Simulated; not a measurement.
# What other settings do to the phonons of BeH2 (model cell, started as rutile)

Which inputs matter for the phonons of BeH2 (model cell, started as rutile), and which break the run?

Main program and level: unnamed code; DFT PBEsol, scalar-relativistic, plane waves, PAW.

The structure was built from a prototype and need not be the compound's stable phase.

## (1) Set-up

Symmetry: P4_2/mnm, No. 136, tetragonal system. The conventional cell has a = 3.809 Å, b = 3.809 Å, c = 2.302 Å, α = 90.00°, β = 90.00°, γ = 90.00°. Nearest to Be lie 6 H at 1.57 to 1.63 Å. Nearest to H lie 3 Be at 1.57 to 1.63 Å. Farther neighbours are not listed.

## (2) Zone-centre response

The cell comes from relaxations at this level that are not shown. The zone centre comes first: it holds the modes that light can see, as far as symmetry allows. The response to a homogeneous field gives the Born charges and the dielectric tensor, and its change with displacement the Raman tensors.

Input file input.yaml:

```yaml
crystal:
  lattice:
    - [3.8085336284, 0.0, 0.0]
    - [0.0, 3.8085336284, 0.0]
    - [0.0, 0.0, 2.3022577686]
  atoms:
    - { symbol: Be, position: [0.0, 0.0, 0.0] }
    - { symbol: Be, position: [0.5, 0.5, 0.5] }
    - { symbol: H, position: [0.3028526151, 0.3028526151, 0.0] }
    - { symbol: H, position: [0.6971473849, 0.6971473849, 0.0] }
    - { symbol: H, position: [0.8028526151, 0.1971473849, 0.5] }
    - { symbol: H, position: [0.1971473849, 0.8028526151, 0.5] }
kpoints:
  mp_grid: { grid: [6, 6, 8] }
hamiltonian:
  xc: pbesol
scf:
  occupations: { method: fixed }
output:
  eigenvalues: true
phonons:
  method: dfpt
  dielectric: true
  rigid_motions: translations
  raman: true
```

Command:

```sh
$ dft run input.yaml --threads 8 --pin off --max-ram 14336MiB --backend cpu --events-out ev --progress --plain --runs-dir out
```

Numbers of over 12 decimals in the logs are rounded to 6 here.

The program printed:

```text
Engine: dft, aarch64-unknown-linux-gnu
Pseudopotentials: kind: paw
Pseudopotential: Be, paw, valence charge 2, recommended cutoff 420 eV (normal), Be.paw
Pseudopotential: H, paw, valence charge 1, recommended cutoff 420 eV (normal), H.paw
Functional definition: PBEsol
  exchange = pbesol_x
  correlation = pbesol_c
Crystal: 6 atoms, lattice volume = 33.394 Å³
Basis set: ecut = 420 eV, 655 PW (Γ), exchange–correlation on 60×60×32 points (8 copies of the dense FFT grid, shifted against one another)
Bands: 10, of which v1, the nominal top of the filled ones, is band 4 counted from 1 (3 counted from 0)
Symmetry: 16 space group operations
k-points: 148 of 288 (irreducible under 1 space group operation, time reversal used)
Non-local potential: Be, projectors of the file, l = 0: 2, l = 1: 2, l = 2: 1
Non-local potential: H, projectors of the file, l = 0: 2, l = 1: 1
PAW form: soft (Blöchl's): semilocal exchange-correlation on the pseudo side does not see the compensation charge
PAW frozen core: Be, regenerated for the run's functional, and the local potential with it (the file was generated under x = pbe(κ = 0.804, μ = 0.219515), c = pbe(β = 0.066725))
PAW one-centre angular grid: Be, 110 points (default); XC on 64 Gauss nodes
PAW one-centre angular grid: H, 110 points (default); XC on 64 Gauss nodes
Initial density: superposition of atomic densities (neutral atoms: chi_scale 0, normalization atom), corrected by the library's trained network
Initial wavefunctions: pseudopotential atomic-orbital guess
Functional: x = pbesol(κ = 0.804, μ = 0.123457), c = pbesol(β = 0.046)
SCF iter   1: F=—  HF=-242.888047 eV  |F-HF|=—  |Δ(HF+E_count)|=         —  Δρ=5.55e-3  dr2=6.28e-3  ethr=1.77e-3  ⟨swp⟩=5.0  Hψ=9204  notcnv=0  defer=463
preconditioner: auto → none  [insulator: Δε(μ)=3.314 eV  Ē_g=12.777 eV  n_scr=4 (ndim 8)  ℏωp=18.2 eV  f_vac=0.000  ε∞_Penn≈3.0]
SCF iter   2: F=—  HF=-242.887060 eV  |F-HF|=—  |Δ(HF+E_count)|=   9.87e-4  Δρ=2.25e-3  dr2=1.06e-3  ethr=7.85e-5  ⟨swp⟩=1.3  Hψ=2733  notcnv=0  defer=470
SCF iter   3: F=—  HF=-242.886967 eV  |F-HF|=—  |Δ(HF+E_count)|=   9.31e-5  Δρ=1.31e-4  dr2=3.68e-6  ethr=1.33e-5  ⟨swp⟩=2.8  Hψ=1990  notcnv=0  defer=499
SCF iter   4: F=—  HF=-242.886970 eV  |F-HF|=—  |Δ(HF+E_count)|=   2.91e-6  Δρ=9.31e-6  dr2=2.40e-8  ethr=4.59e-8  ⟨swp⟩=2.0  Hψ=1825  notcnv=0  defer=249
SCF iter   5: F=—  HF=-242.886970 eV  |F-HF|=—  |Δ(HF+E_count)|=   1.26e-7  Δρ=1.40e-6  dr2=5.33e-10  ethr=3.00e-10  ⟨swp⟩=2.5  Hψ=1810  notcnv=0  defer=247
SCF iter   6: F=-242.886970 eV  HF=-242.886970 eV  |F-HF|=6.05e-12  |Δ(HF+E_count)|=  4.28e-11  Δρ=1.65e-7  dr2=3.92e-12  ethr=1.25e-12  ⟨swp⟩=9.4  Hψ=7172  notcnv=0
SCF 1 converged in 6 iterations: F = -242.886970 eV  dr2 = 3.92e-12
  greatest PAW one-centre occupation: 0.362 electrons in one spin orbital (limit 2), on the H atom at site 5 (counted from 0), in its partial waves of l = 0
DFPT response loops at Γ: preconditioner auto → none (the input reference at scf.mixing.eps_inf says where Resta's filter doesn't serve); β = 0.50; Broyden in place of MSR1
── the response to a field inside a basis, on 10×10×16 k-points: an SCF that follows is theirs, and a resumed run solves both again ──
Bands: 5, of which v1, the nominal top of the filled ones, is band 4 counted from 1 (3 counted from 0)
k-points: 120
Initial density: handed on by an earlier stage of this run
Initial wavefunctions: pseudopotential atomic-orbital guess (no wavefunctions were taken with the density)
Eigensolver: Dense (120 Hₖ)
SCF iter   1: F=—  HF=-242.888534 eV  |F-HF|=—  |Δ(HF+E_count)|=         —  Δρ=3.82e-4  dr2=7.29e-6  ethr=1.00e-1
preconditioner: auto → none  [insulator: Δε(μ)=3.502 eV  Ē_g=9.132 eV  n_scr=4 (ndim 8)  ℏωp=18.2 eV  f_vac=0.000  ε∞_Penn≈5.0]
SCF iter   2: F=—  HF=-242.888542 eV  |F-HF|=—  |Δ(HF+E_count)|=   7.30e-6  Δρ=1.92e-4  dr2=1.80e-6  ethr=9.12e-8
SCF iter   3: F=—  HF=-242.888544 eV  |F-HF|=—  |Δ(HF+E_count)|=   2.79e-6  Δρ=5.87e-6  dr2=3.17e-9  ethr=2.25e-8
SCF iter   4: F=-242.888544 eV  HF=-242.888544 eV  |F-HF|=4.23e-12  |Δ(HF+E_count)|=   3.21e-9  Δρ=2.10e-7  dr2=7.50e-12  ethr=3.96e-11
SCF 1 converged in 4 iterations: F = -242.888544 eV  dr2 = 7.50e-12
  greatest PAW one-centre occupation: 0.361 electrons in one spin orbital (limit 2), on the H atom at site 4 (counted from 0), in its partial waves of l = 0
DFPT response loops at Γ: mixed as the last ones told, above
DFPT response loops at Γ: mixed as the last ones told, above
WARN: field response: ε∞ stands inside a basis, on 10×10×16 points; the force constants stand on the 6×6×8 k-mesh, whose period is 11.04 times the interband length at k = (-0.5000, -0.5000, -0.5000), direct gap 4.865 eV, under 14: take them and everything formed from them as unconverged, and compare with a denser kpoints.mp_grid
SCF converged after 6 iterations
Free energy (F): -242.886970 eV
Harris-Foulkes:  -242.886970 eV  (|F-HF|=6.05e-12)
Internal energy: -242.886970 eV  (E = F + TS)
E sigma→0 (E₀):  -242.886970 eV
Fermi energy:    2.721694 eV
--- Per-component energies (eV) ---
  E_band       = -12.830394
  E_kinetic    = 95.760252
  E_local      = -49.585753  (includes V_loc(G=0)·N_el)
  E_nonlocal   = 14.387626
  E_hartree    = 9.846399
  E_xc         = -74.787548
  E_vxc        = -88.058260  (∫ρ·V_xc dr)
  E_paw        = -116.186800  (= ΣΔE_a)
  E_vpaw       = -5.022046  (= ΣTr[D̂ρ^β])
  E_aug_tail   = -0.005011  (compensation charges beyond the density's cutoff)
  E_ewald      = -122.335198
  E_core_change = 0.019063  (= ΣΔE_core)
  E_smearing   = -0.000000  (= −TS)
  E_closure    = -0.000000  (closes the sum)
  Σ components = -242.886970   (vs F -242.886970, Δ=0.00e0)
--- Band table (eV; the first three rows and the last of 148) ---
  k-point 0: bands = ["-7.8757", "-1.5746", "-1.5746", "1.5716", "7.4285", "8.5993", "9.7239", "9.7239", "15.6794", "17.1096"]
  k-point 1: bands = ["-7.5295", "-1.1849", "-1.1849", "1.4951", "7.8710", "8.7541", "10.1111", "10.1111", "13.4812", "15.1842"]
  k-point 2: bands = ["-6.5056", "-0.0539", "-0.0539", "0.9841", "8.4960", "9.1986", "11.1489", "11.1489", "11.8704", "12.5060"]
  k-point 147: bands = ["-1.2880", "-1.2880", "1.2406", "1.2406", "6.1059", "6.1059", "6.3030", "6.3030", "16.6612", "16.6612"]
--- Phonons (Γ-DFPT): 4 representative perturbations + reference, on 148 of 288 k-points (Σ response iterations 14) ---
  k mesh reduced under 1 symmetry operation, with k and −k counted as one. Each operation leaves every solved perturbation unchanged. A smaller set is not considered because the run solves the response to a homogeneous field
  ASR residual: 6.344e-5 → 0.000e0 eV/Å²; symmetrization residual: 8.894e-8 eV/Å²
  ASR residual per site (eV/Å²): 1.97e-5 1.97e-5 6.34e-5 6.34e-5 6.34e-5 6.34e-5
  Γ frequencies (cm⁻¹): 0.00 0.00 0.00 244.90 396.04 396.04 427.13 685.59 685.59 911.89 970.94 1180.44 1180.44 1248.95 1276.18 1276.18 1573.01 1743.07
  ε∞ (high-frequency dielectric tensor):
        6.486270     0.000000     0.000000
        0.000000     6.486270     0.000000
        0.000000     0.000000     6.376728
  ε⁰ (static dielectric tensor: ions relaxed, cell fixed):
       27.932065    -0.000000    -0.000000
       -0.000000    27.932065    -0.000000
       -0.000000    -0.000000    14.344552
  ε⁰ − ε∞ (ionic part):
       21.445794    -0.000000    -0.000000
       -0.000000    21.445794    -0.000000
       -0.000000    -0.000000     7.967823
  softest optical mode at Γ: 244.90 cm⁻¹; the repairs (sum rule, projections) moved no ω² at Γ by more than (4.55 cm⁻¹)²
  Born effective charges Z* (e; rows j = field, columns β = displacement):
    site 0:
         1.95750    0.56356    0.00000
         0.56356    1.95750    0.00000
         0.00000    0.00000    2.04918
    site 1:
         1.95750   -0.56356    0.00000
        -0.56356    1.95750    0.00000
         0.00000    0.00000    2.04918
    site 2:
        -0.97875   -0.48348    0.00000
        -0.48348   -0.97875    0.00000
         0.00000    0.00000   -1.02459
    site 3:
        -0.97875   -0.48348    0.00000
        -0.48348   -0.97875    0.00000
         0.00000    0.00000   -1.02459
    site 4:
        -0.97875    0.48348    0.00000
         0.48348   -0.97875    0.00000
         0.00000    0.00000   -1.02459
    site 5:
        -0.97875    0.48348    0.00000
         0.48348   -0.97875    0.00000
         0.00000    0.00000   -1.02459
  Z* charge neutrality: 2.366e-3 e pre-enforcement
  solved inside a basis spanned on kpoints, on 10×10×16 k-points transformed towards the longest dipole: ε∞ is read to err by 2.3e-2, Z* by 8.5e-3 e (field_mesh: kpoints solves on kpoints); Z* is corrected for what the basis lacks
  Raman tensors (in the event stream and the table raman_tensors.tsv): an entry may err by 6.4e-2 Å², one of the second-order susceptibility by 5.4e-19 pm/V (basis, points and sum rule); their sum over the sites missed zero by 6.661e-16 Å² ahead of its enforcement
  optical modes at Γ without the LO–TO term, one row a degenerate level:
      ω (cm⁻¹)  modes    IR ((D/Å)²/amu)  static Raman (Å⁴/amu)  depolarisation
        244.90      1             0.0000                 0.0000               —
        396.04      2            75.5370                 0.0000               —
        427.13      1             0.0000                40.2947           0.750
        685.59      2            50.3924                 0.0000               —
        911.89      1             0.0000                 0.0000               —
        970.94      1           117.6080                 0.0000               —
       1180.44      2             0.0000               212.0376           0.750
       1248.95      1             0.0000                 0.0000               —
       1276.18      2           134.7626                 0.0000               —
       1573.01      1             0.0000               600.6428           0.106
       1743.07      1             0.0000                71.6444           0.750
  optical modes at Γ + LO–TO along q̂ = [1.0000, 0.0000, 0.0000]:
      ω (cm⁻¹)  modes    IR ((D/Å)²/amu)  static Raman (Å⁴/amu)  depolarisation
        244.90      1             0.0000                 0.0000               —
        396.04      1            37.7685                 0.0000               —
        427.13      1             0.0000                40.2947           0.750
        535.95      1             3.4233                 0.0000               —
        685.59      1            25.1962                 0.0000               —
        841.12      1            15.8458                 0.0000               —
        911.89      1             0.0000                 0.0000               —
        970.94      1           117.6080                 0.0000               —
       1180.44      2             0.0000               212.0376           0.750
       1248.95      1             0.0000                 0.0000               —
       1276.18      1            67.3813                 0.0000               —
       1573.01      1             0.0000               600.6428           0.106
       1595.08      1           111.0769                 0.0000               —
       1743.07      1             0.0000                71.6444           0.750
  optical modes at Γ + LO–TO along q̂ = [0.0000, 1.0000, 0.0000]:
      ω (cm⁻¹)  modes    IR ((D/Å)²/amu)  static Raman (Å⁴/amu)  depolarisation
        244.90      1             0.0000                 0.0000               —
        396.04      1            37.7685                 0.0000               —
        427.13      1             0.0000                40.2947           0.750
        535.95      1             3.4233                 0.0000               —
        685.59      1            25.1962                 0.0000               —
        841.12      1            15.8458                 0.0000               —
        911.89      1             0.0000                 0.0000               —
        970.94      1           117.6080                 0.0000               —
       1180.44      2             0.0000               212.0376           0.750
       1248.95      1             0.0000                 0.0000               —
       1276.18      1            67.3813                 0.0000               —
       1573.01      1             0.0000               600.6428           0.106
       1595.08      1           111.0769                 0.0000               —
       1743.07      1             0.0000                71.6444           0.750
  optical modes at Γ + LO–TO along q̂ = [0.0000, 0.0000, 1.0000]:
      ω (cm⁻¹)  modes    IR ((D/Å)²/amu)  static Raman (Å⁴/amu)  depolarisation
        244.90      1             0.0000                 0.0000               —
        396.04      2            75.5370                 0.0000               —
        427.13      1             0.0000                40.2947           0.750
        685.59      2            50.3924                 0.0000               —
        911.89      1             0.0000                 0.0000               —
       1180.44      2             0.0000               212.0376           0.750
       1248.95      1             0.0000                 0.0000               —
       1276.18      2           134.7626                 0.0000               —
       1456.26      1           117.6080                 0.0000               —
       1573.01      1             0.0000               600.6428           0.106
       1743.07      1             0.0000                71.6444           0.750
```

Run time: 20 s. Hardware: 8 threads of Arm Neoverse V1, shared host; peak memory 0.76 GiB.

Reading the cycles: dr2 is the Hartree energy of the density residual (eV), the measure of convergence; HF is the Harris–Foulkes estimate of the energy, which meets the free energy F at convergence.

A gap read on the k-mesh alone can miss the band edges.

Numbers from this step:

```
gap on the k-mesh                                       : 3.342 eV
volume per atom                                         : 5.566 Å³
sum-rule residual before enforcement                    : 6.34e-5 eV/Å²
miss of the charge sum rule                             : 0.002366 e
estimated error of the dielectric tensor                : 0.02253
estimated error of the Born charges                     : 0.008458 e
point group                                             : 4/mmm
highest optical mode at the zone centre (no LO-TO term) : 1743 cm⁻¹
lowest optical zone-centre mode                         : 244.9 cm⁻¹
mean high-frequency dielectric constant                 : 6.450
largest Born charge (third of the trace)                : 1.988 e
mean static dielectric constant                         : 23.40
top of the zone-centre spectrum with the field          : 1743 cm⁻¹
```

Without the LO-TO term. Patterns of degenerate modes are one choice out of their space. Modes at Γ, with each element's share of the kinetic energy:

| mode | frequency (cm⁻¹) | symmetry | Be % | H % |
| --- | --- | --- | --- | --- |
| 1 | 0.0 | acoustic | 82 | 18 |
| 2 | 0.0 | acoustic | 82 | 18 |
| 3 | 0.0 | acoustic | 82 | 18 |
| 4 | 244.9 | B1u | 98 | 2 |
| 5 | 396.0 | Eu | 79 | 21 |
| 6 | 396.0 | Eu | 79 | 21 |
| 7 | 427.1 | B1g | 0 | 100 |
| 8 | 685.6 | Eu | 31 | 69 |
| 9 | 685.6 | Eu | 31 | 69 |
| 10 | 911.9 | A2g | 0 | 100 |
| 11 | 970.9 | A2u | 18 | 82 |
| 12 | 1180.4 | Eg | 0 | 100 |
| 13 | 1180.4 | Eg | 0 | 100 |
| 14 | 1249.0 | B1u | 2 | 98 |
| 15 | 1276.2 | Eu | 8 | 92 |
| 16 | 1276.2 | Eu | 8 | 92 |
| 17 | 1573.0 | A1g | 0 | 100 |
| 18 | 1743.1 | B2g | 0 | 100 |

Displacements in mode 4 (244.9 cm⁻¹), the largest set to 1:
```
Be1  0.00  0.00  1.00
Be2  0.00  0.00 -1.00
H3   0.00  0.00 -0.32
H4   0.00  0.00 -0.32
H5   0.00  0.00  0.32
H6   0.00  0.00  0.32
```

Displacements in mode 7 (427.1 cm⁻¹), the largest set to 1:
```
Be1  0.00  0.00  0.00
Be2  0.00  0.00  0.00
H3   1.00 -1.00  0.00
H4  -1.00  1.00  0.00
H5   1.00  1.00  0.00
H6  -1.00 -1.00  0.00
```

Before it was imposed, the acoustic sum rule was missed by 6.3e-5 eV/Å² and the charge sum rule by 0.0024 e. Small misses are needed for a sound result but don't prove that mesh and cutoff are converged. The lowest optical mode is real, 245 cm⁻¹.

The log warns of the k mesh: “the force constants stand on the 6×6×8 k-mesh, whose period is 11.04 times the interband length at k = (-0.5000, -0.5000, -0.5000), direct gap 4.865 eV, under 14: take them and everything formed from them as unconverged”.

[end of part 1 of 2]

[Logs are printed without paths, hosts, clocks, repeated set-up lines and the standing remarks that a program may print on its own settings, such as how far it seeks lower states.]

[Hosts, paths, dates, database ids (printed as entryN), source tags and the programs' standing remarks are cut or masked in the printed files.]
